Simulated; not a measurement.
# Calculated records

## Simulated STM of Ag(100)-(2x1)-Sn, bridge site

The cell holds 9 atoms: 8 Ag and 1 Sn. Its edges and angles: a = 5.784 Å, b = 2.892 Å, c = 25.644 Å, α = 90.0°, β = 90.0°, γ = 90.0°. Vacuum lies along c.

```xyz
9
Lattice="5.7841 0.0000 0.0000 0.0000 2.8921 0.0000 0.0000 0.0000 25.6444" Properties=species:S:1:pos:R:3
Ag    1.4460    1.4460    8.5000
Ag    4.3381    1.4460    8.5000
Ag    0.0000    0.0000   10.5450
Ag    2.8921    0.0000   10.5450
Ag    1.4460    1.4460   12.5946
Ag    4.3381    1.4460   12.5837
Ag   -0.0389    0.0000   14.6525
Ag    2.9309    0.0000   14.6525
Sn    1.4460    0.0000   17.0096
```

- method: plane-wave DFT, PBE-D3(BJ), built-in PAW; Tersoff-Hamann images (and 3 further levels or steps)
- program: unnamed code
- settings of one run: cutoff 420 eV, 10×20×1 k-mesh, Fermi-Dirac occupations, smearing width 0.05 eV, surface Ag(100)-(2x1)-Sn, bridge site, biases (-0.2, -0.7, -1.5, 0.2, 0.7, 1.5) V, heights (3, 5) Å
- cost: 5 runs, 19 min in all on 4 threads of Arm Neoverse N1, shared host (the runs of this entry)
- notes: The program’s warnings: xc potential rough in thin density. The in-plane cell was held at the value typed in, not relaxed. Spin-orbit coupling is left out, which matters for the bands of elements this heavy.
- work function: 4.13 eV
- filled states, sample bias -0.2 V, setpoint the mean density at 3 Å: corrugation 1.1 Å, highest over Sn
- filled states, sample bias -0.2 V, setpoint the mean density at 5 Å: corrugation 0.46 Å, highest over Sn
- filled states, sample bias -0.7 V, setpoint the mean density at 3 Å: corrugation 1.2 Å, highest over Sn
- filled states, sample bias -0.7 V, setpoint the mean density at 5 Å: corrugation 0.50 Å, highest over Sn
- filled states, sample bias -1.5 V, setpoint the mean density at 3 Å: corrugation 1.2 Å, highest over Sn
- filled states, sample bias -1.5 V, setpoint the mean density at 5 Å: corrugation 0.49 Å, highest over Sn
- empty states, sample bias +0.2 V, setpoint the mean density at 3 Å: corrugation 0.97 Å, highest over Sn
- empty states, sample bias +0.2 V, setpoint the mean density at 5 Å: corrugation 0.47 Å, highest over Sn
- empty states, sample bias +0.7 V, setpoint the mean density at 3 Å: corrugation 1.2 Å, highest over Sn
- empty states, sample bias +0.7 V, setpoint the mean density at 5 Å: corrugation 0.56 Å, highest over Sn
- empty states, sample bias +1.5 V, setpoint the mean density at 3 Å: corrugation 1.4 Å, highest over Sn
- empty states, sample bias +1.5 V, setpoint the mean density at 5 Å: corrugation 0.51 Å, highest over Sn

The bright spots lie over Sn in the filled states and over Sn in the empty states, with corrugations from 0.46 to 1.4 Å. Between 3 and 5 Å the density falls as exp(−2κz) with κ from 1.02 to 1.17 Å⁻¹, so the current drops by a factor of 7.7 to 10 per ångström.

[Logs are printed without paths, hosts, clocks, repeated set-up lines and the standing remarks that a program may print on its own settings, such as how far it seeks lower states.]

[Hosts, paths, dates, database ids (printed as entryN), source tags and the programs' standing remarks are cut or masked in the printed files.]
